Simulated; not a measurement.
# A defect in a wire: (2,2) SiC nanotube, vacancy of one Si, part 3 of 5

Aim: how much does this defect scatter, and at which energies?

DFT PBE, plane waves, PAW; relaxation of a wire's period (the session's first sound run).

So far. Step 2 (Relaxing the period): The cell's length comes to 3.160 Å with spin left out. Step 3 (The wire at its relaxed period): At the computed energy nearest the Fermi level there are 0 channels a spin, and the thermal average gives 8.4e-13 G₀; the gap is 1.51 eV.

## (4) Relaxing the junction

This step: DFT PBE, plane waves, PAW; relaxation of a junction in a wire, ends held.

System of this step: (2,2) SiC nanotube, vacancy of one Si. The cell holds 71 atoms: 35 Si and 36 C. Its edges and angles: a = 10.219 Å, b = 10.219 Å, c = 28.438 Å, α = 90.0°, β = 90.0°, γ = 90.0°. Regions: held atoms, 48 atoms (24 Si and 24 C); free atoms, 23 atoms (11 Si and 12 C). Vacuum lies along a and b. The structure's axis is c.

23 atoms at the defect are free to relax, while 48 stay where the perfect wire has them, so that the ends still repeat as a lead. The cutoff is set under the files' recommended one to save time.

File input.yaml:

```yaml
crystal:
  lattice:
    - [10.219, 0.0, 0.0]
    - [0.0, 10.219, 0.0]
    - [0.0, 0.0, 28.4377227754]
  atoms:
    - { symbol: Si, position: [0.347178747, 0.460978653, 0.0] }
    - { symbol: C, position: [0.456780478, 0.321536896, 0.0] }
    - { symbol: C, position: [0.543185094, 0.678428676, 0.0] }
    - { symbol: Si, position: [0.652786825, 0.538986919, 0.0] }
    - { symbol: C, position: [0.321536896, 0.543185094, 0.055555556] }
    - { symbol: Si, position: [0.460978653, 0.652786825, 0.055555556] }
    - { symbol: Si, position: [0.538986919, 0.347178747, 0.055555556] }
    - { symbol: C, position: [0.678428676, 0.456780478, 0.055555556] }
    - { symbol: Si, position: [0.347178747, 0.460978653, 0.111111111] }
    - { symbol: C, position: [0.456780478, 0.321536896, 0.111111111] }
    - { symbol: C, position: [0.543185094, 0.678428676, 0.111111111] }
    - { symbol: Si, position: [0.652786825, 0.538986919, 0.111111111] }
    - { symbol: C, position: [0.321536896, 0.543185094, 0.166666667] }
    - { symbol: Si, position: [0.460978653, 0.652786825, 0.166666667] }
    - { symbol: Si, position: [0.538986919, 0.347178747, 0.166666667] }
    - { symbol: C, position: [0.678428676, 0.456780478, 0.166666667] }
    - { symbol: Si, position: [0.347178747, 0.460978653, 0.222222222] }
    - { symbol: C, position: [0.456780478, 0.321536896, 0.222222222] }
    - { symbol: C, position: [0.543185094, 0.678428676, 0.222222222] }
    - { symbol: Si, position: [0.652786825, 0.538986919, 0.222222222] }
    - { symbol: C, position: [0.321536896, 0.543185094, 0.277777778] }
    - { symbol: Si, position: [0.460978653, 0.652786825, 0.277777778] }
    - { symbol: Si, position: [0.538986919, 0.347178747, 0.277777778] }
    - { symbol: C, position: [0.678428676, 0.456780478, 0.277777778] }
    - { symbol: Si, position: [0.347178747, 0.460978653, 0.333333333] }
    - { symbol: C, position: [0.456780478, 0.321536896, 0.333333333] }
    - { symbol: C, position: [0.543185094, 0.678428676, 0.333333333] }
    - { symbol: Si, position: [0.652786825, 0.538986919, 0.333333333] }
    - { symbol: C, position: [0.321536896, 0.543185094, 0.388888889] }
    - { symbol: Si, position: [0.460978653, 0.652786825, 0.388888889] }
    - { symbol: Si, position: [0.538986919, 0.347178747, 0.388888889] }
    - { symbol: C, position: [0.678428676, 0.456780478, 0.388888889] }
    - { symbol: Si, position: [0.347178747, 0.460978653, 0.444444444] }
    - { symbol: C, position: [0.459716186, 0.326429743, 0.444444444], spin: 0.6 }
    - { symbol: C, position: [0.543185094, 0.678428676, 0.444444444] }
    - { symbol: Si, position: [0.652786825, 0.538986919, 0.444444444] }
    - { symbol: C, position: [0.321536896, 0.543185094, 0.5] }
    - { symbol: Si, position: [0.460978653, 0.652786825, 0.5] }
    - { symbol: C, position: [0.678428676, 0.456780478, 0.5] }
    - { symbol: Si, position: [0.347178747, 0.460978653, 0.555555556] }
    - { symbol: C, position: [0.456780478, 0.321536896, 0.555555556] }
    - { symbol: C, position: [0.543185094, 0.678428676, 0.555555556] }
    - { symbol: Si, position: [0.652786825, 0.538986919, 0.555555556] }
    - { symbol: C, position: [0.321536896, 0.543185094, 0.611111111] }
    - { symbol: Si, position: [0.460978653, 0.652786825, 0.611111111] }
    - { symbol: Si, position: [0.538986919, 0.347178747, 0.611111111] }
    - { symbol: C, position: [0.678428676, 0.456780478, 0.611111111] }
    - { symbol: Si, position: [0.347178747, 0.460978653, 0.666666667] }
    - { symbol: C, position: [0.456780478, 0.321536896, 0.666666667] }
    - { symbol: C, position: [0.543185094, 0.678428676, 0.666666667] }
    - { symbol: Si, position: [0.652786825, 0.538986919, 0.666666667] }
    - { symbol: C, position: [0.321536896, 0.543185094, 0.722222222] }
    - { symbol: Si, position: [0.460978653, 0.652786825, 0.722222222] }
    - { symbol: Si, position: [0.538986919, 0.347178747, 0.722222222] }
    - { symbol: C, position: [0.678428676, 0.456780478, 0.722222222] }
    - { symbol: Si, position: [0.347178747, 0.460978653, 0.777777778] }
    - { symbol: C, position: [0.456780478, 0.321536896, 0.777777778] }
    - { symbol: C, position: [0.543185094, 0.678428676, 0.777777778] }
    - { symbol: Si, position: [0.652786825, 0.538986919, 0.777777778] }
    - { symbol: C, position: [0.321536896, 0.543185094, 0.833333333] }
    - { symbol: Si, position: [0.460978653, 0.652786825, 0.833333333] }
    - { symbol: Si, position: [0.538986919, 0.347178747, 0.833333333] }
    - { symbol: C, position: [0.678428676, 0.456780478, 0.833333333] }
    - { symbol: Si, position: [0.347178747, 0.460978653, 0.888888889] }
    - { symbol: C, position: [0.456780478, 0.321536896, 0.888888889] }
    - { symbol: C, position: [0.543185094, 0.678428676, 0.888888889] }
    - { symbol: Si, position: [0.652786825, 0.538986919, 0.888888889] }
    - { symbol: C, position: [0.321536896, 0.543185094, 0.944444444] }
    - { symbol: Si, position: [0.460978653, 0.652786825, 0.944444444] }
    - { symbol: Si, position: [0.538986919, 0.347178747, 0.944444444] }
    - { symbol: C, position: [0.678428676, 0.456780478, 0.944444444] }
magnetization:
  spin_polarized: true
kpoints:
  mp_grid: { grid: [1, 1, 1] }
scf:
  occupations: { method: fermi_dirac, width: 0.1 }
hamiltonian:
  xc: pbe
relax:
  constraints:
    - { sites: [0, 1, 2, 3, 4, 5, 6, 7, 8, 9, 10, 11, 12, 13, 14, 15, 16, 17, 18, 19, 20, 21, 22, 23, 47, 48, 49, 50, 51, 52, 53, 54, 55, 56, 57, 58, 59, 60, 61, 62, 63, 64, 65, 66, 67, 68, 69, 70] }
  f_tol: 0.06
  max_steps: 35
basis:
  ecutwfc: "350 eV"
```

Command:

```
$ dft run input.yaml --threads 4 --pin off --max-ram 16384MiB --backend cpu --events-out ev --progress --plain --runs-dir out
```

Numbers of over 12 decimals in the logs are rounded to 6 here.

The log of the run:

```text
[...]
Crystal: 71 atoms, lattice volume = 2969.693 Å³
Basis set: ecut = 350 eV, 44143 PW (Γ), exchange–correlation on 128×128×360 points (8 copies of the dense FFT grid, shifted against one another)
Bands: 214, of which v1, the nominal top of the filled ones, is band 142 counted from 1 (141 counted from 0)
Symmetry: 1 space group operations
[...]
k-points: 1
[...]
Starting moments: Σ|m| = 0.6 μB on 1 of 71 sites
[...]
SCF iter   1: F=—  HF=-31312.219244 eV  |F-HF|=—  |Δ(HF+E_count)|=         —  Δρ=4.07e-2 (↑4.07e-2 ↓4.07e-2)  dr2=2.91e2  dr2_m=3.54e-2  M=0.780 μB ∫|m|=0.886 μB  β_m=1.00  ethr=3.10e-3  ⟨swp⟩=8.0  Hψ=2498  notcnv=0  defer=58
[...]
spin=Collinear: LDOS preconditioning applied to the charge; magnetization (m = ρ↑ − ρ↓) channel mixes plain (no charge-response kernel on spin).
SCF iter   2: F=—  HF=-31235.198766 eV  |F-HF|=—  |Δ(HF+E_count)|=    7.70e1  Δρ=1.55e-2 (↑1.55e-2 ↓1.52e-2)  dr2=3.79e1  dr2_m=2.32e-2  M=1.010 μB ∫|m|=1.192 μB  β_m=1.00  ethr=3.10e-3  ⟨swp⟩=4.0  Hψ=1022  notcnv=0  defer=132
[...]
spin=Collinear: Resta preconditioning applied to the charge; magnetization (m = ρ↑ − ρ↓) channel mixes plain (no charge-response kernel on spin).
SCF iter   3: F=—  HF=-31226.354749 eV  |F-HF|=—  |Δ(HF+E_count)|=    8.84e0  Δρ=7.70e-3 (↑7.70e-3 ↓7.53e-3)  dr2=8.92e0  dr2_m=1.01e-2  M=1.041 μB ∫|m|=1.325 μB  β_m=1.00  ethr=3.10e-3  ⟨swp⟩=4.0  Hψ=870  notcnv=0  defer=106
[...]
SCF iter  17: F=—  HF=-31225.480711 eV  |F-HF|=—  |Δ(HF+E_count)|=   3.56e-3  Δρ=3.11e-4 (↑2.13e-4 ↓3.11e-4)  dr2=8.62e-3  dr2_m=8.00e-4  M=2.850 μB ∫|m|=3.051 μB  β_m=0.30  ethr=5.69e-7  ⟨swp⟩=3.0  Hψ=751  notcnv=0  defer=77
[...]
spin-set hold released at iteration 17 (site moments' squared step at or under half its running peak, from the soft ceiling on): the magnetisation degrees of freedom join the quasi-Newton model from the next iteration; the mixer history was flushed
SCF iter  18: F=—  HF=-31225.481158 eV  |F-HF|=—  |Δ(HF+E_count)|=   4.47e-4  Δρ=2.60e-4 (↑2.60e-4 ↓1.87e-4)  dr2=5.44e-3  dr2_m=6.02e-4  M=2.870 μB ∫|m|=3.073 μB  β_m=0.30  ethr=5.69e-7  ⟨swp⟩=2.5  Hψ=655  notcnv=0  defer=77
[...]
SCF iter  27: F=-31225.483038 eV  HF=-31225.483038 eV  |F-HF|=4.10e-7  |Δ(HF+E_count)|=   7.41e-6  Δρ=7.15e-6 (↑7.15e-6 ↓5.66e-6)  dr2=1.81e-6  dr2_m=9.57e-7  M=3.027 μB ∫|m|=3.254 μB  ethr=3.12e-9  ⟨swp⟩=3.0  Hψ=945  notcnv=0
SCF 1 converged in 27 iterations: F = -31225.483038 eV  dr2 = 1.81e-6
[...]
relax step   1: F+E_penalty+E_count = -31225.48303789 eV  Δ(F+E_penalty+E_count) = +0.000e0 eV  max|allowed force component| = 1.161e0 eV/Å  Δτ_max = 0.0000 Å  (27 SCF iters, dr2 threshold 9.00e-5 eV, accepted)
[...]
Starting moments: Σ|m| = 0.6 μB on 1 of 71 sites; this step starts from the density that it was given
[...]
SCF iter  11: F=-31225.647218 eV  HF=-31225.647216 eV  |F-HF|=1.98e-6  |Δ(HF+E_count)|=   6.33e-6  Δρ=9.34e-6 (↑8.24e-6 ↓9.34e-6)  dr2=1.40e-6  dr2_m=1.81e-6  M=3.052 μB ∫|m|=3.294 μB  ethr=8.52e-9  ⟨swp⟩=1.0  Hψ=1011  notcnv=0
SCF 2 converged in 11 iterations: F = -31225.647218 eV  dr2 = 1.40e-6
[...]
relax step   2: F+E_penalty+E_count = -31225.64721770 eV  Δ(F+E_penalty+E_count) = -1.642e-1 eV  max|allowed force component| = 8.758e-1 eV/Å  Δτ_max = 0.1227 Å  (11 SCF iters, dr2 threshold 8.42e-5 eV, accepted)
SCF iter   1: F=—  HF=-31225.762752 eV  |F-HF|=—  |Δ(HF+E_count)|=         —  Δρ=2.10e-3 (↑2.10e-3 ↓1.76e-3)  dr2=3.37e-1  dr2_m=3.71e-2  M=3.106 μB ∫|m|=3.354 μB  β_m=0.30  ethr=8.63e-4  ⟨swp⟩=5.0  Hψ=1012  notcnv=0  defer=90
[...]
SCF iter  10: F=-31225.741726 eV  HF=-31225.741729 eV  |F-HF|=2.84e-6  |Δ(HF+E_count)|=   1.49e-6  Δρ=6.54e-6 (↑3.56e-6 ↓6.54e-6)  dr2=4.04e-6  dr2_m=4.39e-7  M=3.111 μB ∫|m|=3.370 μB  ethr=3.61e-9  ⟨swp⟩=1.0  Hψ=999  notcnv=0
SCF 3 converged in 10 iterations: F = -31225.741726 eV  dr2 = 4.04e-6
[...]
relax step   3: F+E_penalty+E_count = -31225.74172614 eV  Δ(F+E_penalty+E_count) = -9.451e-2 eV  max|allowed force component| = 2.763e-1 eV/Å  Δτ_max = 0.2000 Å  (10 SCF iters, dr2 threshold 4.79e-5 eV, accepted)
[...]
relax step   4: F+E_penalty+E_count = -31225.77318582 eV  Δ(F+E_penalty+E_count) = -3.146e-2 eV  max|allowed force component| = 1.044e-1 eV/Å  Δτ_max = 0.2000 Å  (11 SCF iters, dr2 threshold 7.60e-6 eV, accepted)
[...]
relax step   5: F+E_penalty+E_count = -31225.79001287 eV  Δ(F+E_penalty+E_count) = -1.683e-2 eV  max|allowed force component| = 1.435e-1 eV/Å  Δτ_max = 0.2000 Å  (13 SCF iters, accepted)
[...]
relax step   6: F+E_penalty+E_count = -31225.80390700 eV  Δ(F+E_penalty+E_count) = -1.389e-2 eV  max|allowed force component| = 1.914e-1 eV/Å  Δτ_max = 0.1453 Å  (15 SCF iters, accepted)
[...]
relax step   7: F+E_penalty+E_count = -31225.81968728 eV  Δ(F+E_penalty+E_count) = -1.578e-2 eV  max|allowed force component| = 2.245e-1 eV/Å  Δτ_max = 0.1674 Å  (14 SCF iters, dr2 threshold 3.67e-5 eV, accepted)
[...]
relax step   8: F+E_penalty+E_count = -31225.82635582 eV  Δ(F+E_penalty+E_count) = -6.669e-3 eV  max|allowed force component| = 2.920e-1 eV/Å  Δτ_max = 0.1946 Å  (12 SCF iters, dr2 threshold 5.04e-5 eV, accepted)
[...]
relax step   9: F+E_penalty+E_count = -31225.84044655 eV  Δ(F+E_penalty+E_count) = -1.409e-2 eV  max|allowed force component| = 8.369e-2 eV/Å  Δτ_max = 0.0910 Å  (10 SCF iters, dr2 threshold 8.53e-5 eV, accepted)
SCF iter   1: F=—  HF=-31225.844583 eV  |F-HF|=—  |Δ(HF+E_count)|=         —  Δρ=3.14e-4 (↑2.99e-4 ↓3.14e-4)  dr2=1.24e-2  dr2_m=1.84e-4  M=3.122 μB ∫|m|=3.404 μB  β_m=0.30  ethr=5.51e-5  ⟨swp⟩=2.0  Hψ=844  notcnv=0  defer=82
[...]
SCF iter  16: F=-31225.842452 eV  HF=-31225.842452 eV  |F-HF|=8.37e-9  |Δ(HF+E_count)|=   3.91e-9  Δρ=4.03e-7 (↑4.03e-7 ↓2.30e-7)  dr2=1.19e-8  dr2_m=1.91e-9  M=3.123 μB ∫|m|=3.404 μB  ethr=5.08e-12  ⟨swp⟩=1.0  Hψ=1000  notcnv=0
SCF 10 converged in 16 iterations: F = -31225.842452 eV  dr2 = 1.19e-8
relax step  10: F+E_penalty+E_count = -31225.84245235 eV  Δ(F+E_penalty+E_count) = -2.006e-3 eV  max|allowed force component| = 3.792e-2 eV/Å  Δτ_max = 0.0190 Å  (16 SCF iters, accepted)
SCF converged after 16 iterations
Magnetization: 3.1228 μB (143.5614 up, 140.4386 down)
[...]
atom   2  C     -0.00355626     0.00993726    -0.00175516
  atom   3  C      0.00106211    -0.00939650    -0.00185636
  atom   4  Si     0.00445103    -0.00037106     0.00233011
  atom   5  C      0.01091051     0.00232881    -0.01337501
  atom   6  Si    -0.00098724     0.00361670     0.01057754
  atom   7  Si     0.00312198    -0.00286200     0.00953647
  atom   8  C     -0.01117744    -0.00297165    -0.01454937
  atom   9  Si    -0.01015905    -0.00228829     0.02423771
  atom  10  C      0.00154496     0.01432725    -0.02739487
  atom  11  C      0.00437548    -0.01627212    -0.02497993
  atom  12  Si     0.01115152     0.00585774     0.01994047
  atom  13  C      0.02788885     0.00825929    -0.04743121
  atom  14  Si    -0.00694396     0.02207223     0.04383277
  atom  15  Si    -0.00252014    -0.02330582     0.04381459
  atom  16  C     -0.01735190    -0.01075633    -0.03086594
  atom  17  Si    -0.05330145    -0.00459109     0.13478272
  atom  18  C     -0.02450941     0.00195849    -0.05615086
  atom  19  C      0.03064274    -0.01901970    -0.06072658
  atom  20  Si     0.04913095     0.04242434     0.11532329
  atom  21  C      0.04020989    -0.00040657    -0.00341747
  atom  22  Si    -0.07392403    -0.00676387     0.09191987
  atom  23  Si     0.07295715    -0.01713032    -0.03706837
  atom  24  C     -0.04565127    -0.01503617     0.17496513
  atom  25  Si     0.00328325     0.00144340    -0.01236635
  atom  26  C     -0.01511587     0.00081184     0.00083071
  atom  27  C     -0.00310228     0.00854411     0.00350114
  atom  28  Si    -0.00394216     0.00698178     0.01576821
  atom  29  C      0.00609895     0.01230192    -0.00361938
  atom  30  Si     0.02858637     0.01339012    -0.00599624
  atom  31  Si     0.01690072    -0.01806967     0.01208669
  atom  32  C     -0.00704045    -0.00692834     0.00673023
  atom  33  Si     0.00129537    -0.01432002     0.02402126
  atom  34  C     -0.00599931     0.00768041    -0.00512477
  atom  35  C     -0.00235119    -0.01175891     0.01198019
  atom  36  Si    -0.00673518     0.02053947    -0.03115565
  atom  37  C      0.01721464     0.00144480    -0.00630065
  atom  38  Si    -0.00692525    -0.00788313    -0.01081880
  atom  39  C      0.00078414    -0.00409746    -0.00901457
  atom  40  Si    -0.03792051    -0.02113448    -0.00842872
[...]
atom  60  C      0.02067219     0.01002993     0.03544271
  atom  61  Si    -0.00203778     0.02256581    -0.03402179
  atom  62  Si    -0.01074306    -0.02172325    -0.04063638
  atom  63  C     -0.00882977    -0.00500717     0.03009162
  atom  64  Si    -0.00636973    -0.00230797    -0.01558776
  atom  65  C      0.00112651     0.01429117     0.02553423
  atom  66  C      0.00283292    -0.01431469     0.02144615
  atom  67  Si     0.01060306     0.00304611    -0.01527521
  atom  68  C      0.01030800     0.00194654     0.00728932
  atom  69  Si    -0.00094291     0.00411572    -0.00709248
  atom  70  Si     0.00264523    -0.00273582    -0.00526635
  atom  71  C     -0.01143422    -0.00272665     0.00924093
  max |Σ_I F_I| component: 4.77e-5 eV/Å
--- Relaxed structure (10 steps of the walk, 10 accepted, 0 SCFs on fresh bases) ---
  F+E_penalty+E_count = -31225.84245235 eV   max|allowed force component| = 3.792e-2 eV/Å
  atoms:
    - { symbol: Si, position: [0.347178747, 0.460978653, 0.0] }
    - { symbol: C, position: [0.456780, 0.321536896, 0.0] }
    - { symbol: C, position: [0.543185094, 0.678429, 0.0] }
    - { symbol: Si, position: [0.652786825, 0.538986919, 0.0] }
    - { symbol: C, position: [0.321536896, 0.543185094, 0.055556] }
    - { symbol: Si, position: [0.460978653, 0.652786825, 0.055556] }
    - { symbol: Si, position: [0.538986919, 0.347178747, 0.055556] }
    - { symbol: C, position: [0.678429, 0.456780, 0.055556] }
    - { symbol: Si, position: [0.347178747, 0.460978653, 0.111111] }
    - { symbol: C, position: [0.456780, 0.321536896, 0.111111] }
    - { symbol: C, position: [0.543185094, 0.678429, 0.111111] }
    - { symbol: Si, position: [0.652786825, 0.538986919, 0.111111] }
    - { symbol: C, position: [0.321536896, 0.543185094, 0.166666667] }
    - { symbol: Si, position: [0.460978653, 0.652786825, 0.166666667] }
    - { symbol: Si, position: [0.538986919, 0.347178747, 0.166666667] }
    - { symbol: C, position: [0.678429, 0.456780, 0.166666667] }
    - { symbol: Si, position: [0.347178747, 0.460978653, 0.222222] }
    - { symbol: C, position: [0.456780, 0.321536896, 0.222222] }
    - { symbol: C, position: [0.543185094, 0.678429, 0.222222] }
    - { symbol: Si, position: [0.652786825, 0.538986919, 0.222222] }
    - { symbol: C, position: [0.321536896, 0.543185094, 0.277777778] }
    - { symbol: Si, position: [0.460978653, 0.652786825, 0.277777778] }
    - { symbol: Si, position: [0.538986919, 0.347178747, 0.277777778] }
    - { symbol: C, position: [0.678429, 0.456780, 0.277777778] }
    - { symbol: Si, position: [0.346311, 0.463219, 0.334121] }
    - { symbol: C, position: [0.460266, 0.327338, 0.334028] }
    - { symbol: C, position: [0.541372, 0.676149, 0.333760] }
    - { symbol: Si, position: [0.649027, 0.534879, 0.334419] }
    - { symbol: C, position: [0.316768, 0.545364, 0.389627] }
    - { symbol: Si, position: [0.456331, 0.654248, 0.389336] }
    - { symbol: Si, position: [0.538277, 0.346176, 0.391343] }
    - { symbol: C, position: [0.676075, 0.458080, 0.391307] }
    - { symbol: Si, position: [0.345199, 0.458100, 0.444930] }
    - { symbol: C, position: [0.436655, 0.309609, 0.440922] }
    - { symbol: C, position: [0.539035, 0.679955, 0.444630] }
    - { symbol: Si, position: [0.665942, 0.554084, 0.445147] }
    - { symbol: C, position: [0.322081, 0.541114, 0.500328] }
    - { symbol: Si, position: [0.458835, 0.654302, 0.500250] }
    - { symbol: C, position: [0.737884, 0.525331, 0.500498] }
    - { symbol: Si, position: [0.347646, 0.458141, 0.555565] }
    - { symbol: C, position: [0.439910, 0.310197, 0.559599] }
    - { symbol: C, position: [0.539363, 0.680160, 0.555782] }
    - { symbol: Si, position: [0.665486, 0.553598, 0.555786] }
    - { symbol: C, position: [0.319268, 0.544170, 0.611163] }
    - { symbol: Si, position: [0.458159, 0.653793, 0.611241] }
    - { symbol: Si, position: [0.538578, 0.345636, 0.610118] }
    - { symbol: C, position: [0.675613, 0.458963, 0.610040] }
    - { symbol: Si, position: [0.347178747, 0.460978653, 0.666666667] }
    - { symbol: C, position: [0.456780, 0.321536896, 0.666666667] }
    - { symbol: C, position: [0.543185094, 0.678429, 0.666666667] }
    - { symbol: Si, position: [0.652786825, 0.538986919, 0.666666667] }
    - { symbol: C, position: [0.321536896, 0.543185094, 0.722222] }
    - { symbol: Si, position: [0.460978653, 0.652786825, 0.722222] }
    - { symbol: Si, position: [0.538986919, 0.347178747, 0.722222] }
    - { symbol: C, position: [0.678429, 0.456780, 0.722222] }
    - { symbol: Si, position: [0.347178747, 0.460978653, 0.777778] }
    - { symbol: C, position: [0.456780, 0.321536896, 0.777778] }
    - { symbol: C, position: [0.543185094, 0.678429, 0.777778] }
    - { symbol: Si, position: [0.652786825, 0.538986919, 0.777778] }
    - { symbol: C, position: [0.321536896, 0.543185094, 0.833333333] }
    - { symbol: Si, position: [0.460978653, 0.652786825, 0.833333333] }
    - { symbol: Si, position: [0.538986919, 0.347178747, 0.833333333] }
    - { symbol: C, position: [0.678429, 0.456780, 0.833333333] }
    - { symbol: Si, position: [0.347178747, 0.460978653, 0.888888889] }
    - { symbol: C, position: [0.456780, 0.321536896, 0.888888889] }
    - { symbol: C, position: [0.543185094, 0.678429, 0.888888889] }
    - { symbol: Si, position: [0.652786825, 0.538986919, 0.888888889] }
    - { symbol: C, position: [0.321536896, 0.543185094, 0.944444] }
    - { symbol: Si, position: [0.460978653, 0.652786825, 0.944444] }
    - { symbol: Si, position: [0.538986919, 0.347178747, 0.944444] }
    - { symbol: C, position: [0.678429, 0.456780, 0.944444] }
[key lines of the parts left out:]
Free energy (F): -31225.842452 eV
Fermi energy:    -1.371026 eV
```

It took 4.8 min on 4 threads of Arm Neoverse V2, shared host; peak memory 2.9 GiB.

Relaxation path:

| step | energy less that of the first step (eV) | largest force component (eV/Å) |
| --- | --- | --- |
| 1 | 0.0000 | 1.1606 |
| 2 | -0.1642 | 0.8758 |
| 3 | -0.2587 | 0.2763 |
| 4 | -0.2901 | 0.1044 |
| 5 | -0.3070 | 0.1435 |
| 6 | -0.3209 | 0.1914 |
| 7 | -0.3366 | 0.2245 |
| 8 | -0.3433 | 0.2920 |
| 9 | -0.3574 | 0.0837 |
| 10 | -0.3594 | 0.0379 |

The atoms that moved most (Å):

| atom | dx | dy | dz | length |
| --- | --- | --- | --- | --- |
| C39 | 0.608 | 0.701 | 0.014 | 0.927 |
| C34 | -0.236 | -0.172 | -0.100 | 0.308 |
| C41 | -0.172 | -0.116 | 0.115 | 0.237 |
| Si36 | 0.134 | 0.154 | 0.020 | 0.206 |
| Si43 | 0.130 | 0.149 | 0.007 | 0.198 |
| C32 | -0.024 | 0.013 | 0.069 | 0.074 |
| C26 | 0.036 | 0.059 | 0.020 | 0.072 |
| Si31 | -0.007 | -0.010 | 0.070 | 0.071 |

Numbers from this step:

| Item | Value |
| --- | --- |
| energy at zero smearing | -31225.7132 eV |
| total moment | 3.123 μB |
| absolute moment | 3.407 μB |

Site moment by element, in μB:

| element | atoms | mean | spread (r.m.s.) | least | largest |
| --- | --- | --- | --- | --- | --- |
| Si | 35 | 0.001 | 0.002 | 0.000 | 0.004 |
| C | 36 | 0.043 | 0.106 | 0.000 | 0.420 |

The atoms farthest from the mean of their element:

| atom | x, y, z (Å) | site moment (μB) |
| --- | --- | --- |
| C39 | 7.54, 5.37, 14.23 | 0.420 |
| C41 | 4.50, 3.17, 15.91 | 0.381 |
| C34 | 4.46, 3.16, 12.54 | 0.373 |
| C2 | 4.67, 3.29, 0.00 | 0.000 |
| C3 | 5.55, 6.93, 0.00 | 0.000 |
| C5 | 3.29, 5.55, 1.58 | 0.000 |
| C8 | 6.93, 4.67, 1.58 | 0.000 |
| C71 | 6.93, 4.67, 26.86 | 0.000 |

The largest force component on a free atom ends at 0.038 eV/Å, under the limit of 0.06.  1 atom of the wire itself, hydrogen apart, moved by over 0.45 Å, up to 0.93 Å.

(Part 3 of 5 ends here.)

[Logs are printed without paths, hosts, clocks, repeated set-up lines and the standing remarks that a program may print on its own settings, such as how far it seeks lower states.]

[Hosts, paths, dates, database ids (printed as entryN), source tags and the programs' standing remarks are cut or masked in the printed files.]
